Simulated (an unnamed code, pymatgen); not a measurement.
# K2RbRh: calculated diffraction lines

```
sample
1.0
    7.8561830800     0.0000000000     0.0000000000
    0.0000000000     7.8561830800     0.0000000000
    0.0000000000     0.0000000000     5.4638086400
Rh Rb K
2 2 4
Direct
0.00000000 0.50000000 0.00000000
0.50000000 0.00000000 0.00000000
0.00000000 0.00000000 0.00000000
0.50000000 0.50000000 0.00000000
0.33332000 0.16668000 0.50000000
0.66668000 0.83332000 0.50000000
0.83332000 0.33332000 0.50000000
0.16668000 0.66668000 0.50000000
```

A made-up structure: cell and coordinates come from a PBE relaxation of a made-up starting structure.

Give the powder pattern for X-rays of λ = 1.0252 Å, 2θ from 0° to 35° (lines of intensity 0.1 or more; no thermal factor).

| 2θ (°) | d (Å) | I | hkl |
| --- | --- | --- | --- |
| 10.589 | 5.5552 | 5.9 | 110 |
| 10.767 | 5.4638 | 18.9 | 001 |
| 14.997 | 3.9281 | 34.6 | 200 |
| 16.779 | 3.5134 | 9.2 | 210 |
| 18.497 | 3.1894 | 100.0 | 201 |
| 19.978 | 2.9552 | 11.5 | 211 |
| 21.270 | 2.7776 | 28.9 | 220 |
| 21.630 | 2.7319 | 22.9 | 002 |
| 23.815 | 2.4843 | 0.4 | 310 |
| 23.896 | 2.4760 | 27.6 | 221 |
| 24.139 | 2.4515 | 1.4 | 112 |
| 26.201 | 2.2615 | 5.1 | 311 |
| 26.424 | 2.2428 | 16.5 | 202 |
| 27.500 | 2.1567 | 4.4 | 212 |
| 30.258 | 1.9640 | 5.7 | 400 |
| 30.518 | 1.9477 | 21.1 | 222 |
| 31.212 | 1.9054 | 1.5 | 410 |
| 32.141 | 1.8517 | 1.9 | 330 |
| 32.203 | 1.8483 | 21.4 | 401 |
| 32.388 | 1.8380 | 0.3 | 312 |
| 32.694 | 1.8213 | 1.3 | 003 |
| 33.107 | 1.7991 | 2.5 | 411 |
| 33.931 | 1.7567 | 15.4 | 420 |
| 33.990 | 1.7537 | 1.1 | 331 |

The strongest lines are 201 at 18.50°, 200 at 15.00° and 220 at 21.27°. Calculated with pymatgen: kinematic powder X-ray diffraction, neutral independent atoms without anomalous dispersion, Lorentz-polarisation factor of an unpolarised beam without monochromator.

Intensity goes as |F|² × multiplicity × Lorentz-polarisation factor, with F = Σ f exp(−B s²) × Σ exp 2πi(hx + ky + lz) over the elements, s = sin θ/λ (f in electrons):

| hkl | s (Å⁻¹) | Rh: f·T × phase sum | Rb: f·T × phase sum | K: f·T × phase sum | abs F | m | LP | I |
| --- | --- | --- | --- | --- | --- | --- | --- | --- |
| 201 | 0.157 | 38.32 × (2.00) | 31.38 × (2.00) | 15.04 × (2.00) | 169.5 | 8 | 74.5 | 100.0 |
| 112 | 0.204 | 35.62 × (-2.00) | 29.12 × (2.00) | 13.56 × (-1.00) | 26.6 | 8 | 42.9 | 1.4 |
| 311 | 0.221 | 34.71 × (-2.00) | 28.33 × (2.00) | 13.05 × (-2.00) | 38.9 | 16 | 36.1 | 5.1 |

For 201, |F| is 85 % of what all atoms in phase would give; for 112 it is 14 %.

Predict the lines for neutrons of λ = 1.5402 Å, 10° to 55° (the 25 strongest lines), with no thermal factor.

| 2θ (°) | d (Å) | I | hkl |
| --- | --- | --- | --- |
| 16.205 | 5.4638 | 8.2 | 001 |
| 22.612 | 3.9281 | 23.4 | 200 |
| 22.804 | 3.8954 | 4.9 | 111 |
| 25.323 | 3.5134 | 13.2 | 210 |
| 27.945 | 3.1894 | 100.0 | 201 |
| 30.211 | 2.9552 | 18.9 | 211 |
| 32.193 | 2.7776 | 30.3 | 220 |
| 32.746 | 2.7319 | 27.6 | 002 |
| 36.116 | 2.4843 | 5.3 | 310 |
| 36.242 | 2.4760 | 27.5 | 221 |
| 39.817 | 2.2615 | 2.3 | 311 |
| 40.164 | 2.2428 | 16.0 | 202 |
| 41.842 | 2.1567 | 10.4 | 212 |
| 46.170 | 1.9640 | 6.2 | 400 |
| 46.581 | 1.9477 | 31.2 | 222 |
| 47.678 | 1.9054 | 4.1 | 410 |
| 49.150 | 1.8517 | 2.4 | 330 |
| 49.248 | 1.8483 | 35.8 | 401 |
| 49.541 | 1.8380 | 6.1 | 312 |
| 50.028 | 1.8213 | 1.0 | 003 |
| 50.686 | 1.7991 | 7.5 | 411 |
| 52.001 | 1.7567 | 25.9 | 420 |
| 52.095 | 1.7537 | 8.6 | 331 |
| 52.844 | 1.7306 | 1.1 | 113 |
| 54.836 | 1.6724 | 26.9 | 421 |

The strongest lines are 201 at 27.95°, 401 at 49.25° and 222 at 46.58°. These are simulated lines (pymatgen; kinematic powder neutron diffraction, constant wavelength, bound coherent scattering lengths of natural elements, Lorentz factor 1/(sin² θ cos θ), nuclear scattering alone).

Scattering powers: Rh Z = 45, b = 5.88 fm, Rb Z = 37, b = 7.09 fm and K Z = 19, b = 3.67 fm.

What the underlying runs cost (K2RbRh), all on 4 threads of Arm Neoverse V2, shared host:

| program | run | level | atoms | k-mesh | cutoff | wall time |
| --- | --- | --- | --- | --- | --- | --- |
| pymatgen | X-ray powder pattern | – | – | – | – | 1.5 s |
| pymatgen | neutron powder pattern | – | – | – | – | 1.2 s |
| unnamed code | cell relaxation | PBE | 8 | 4×4×5 | 420 eV | 17 s |

[Logs are printed without paths, hosts, clocks, repeated set-up lines and the standing remarks that a program may print on its own settings, such as how far it seeks lower states.]

[A formula made up here can match a known compound.]
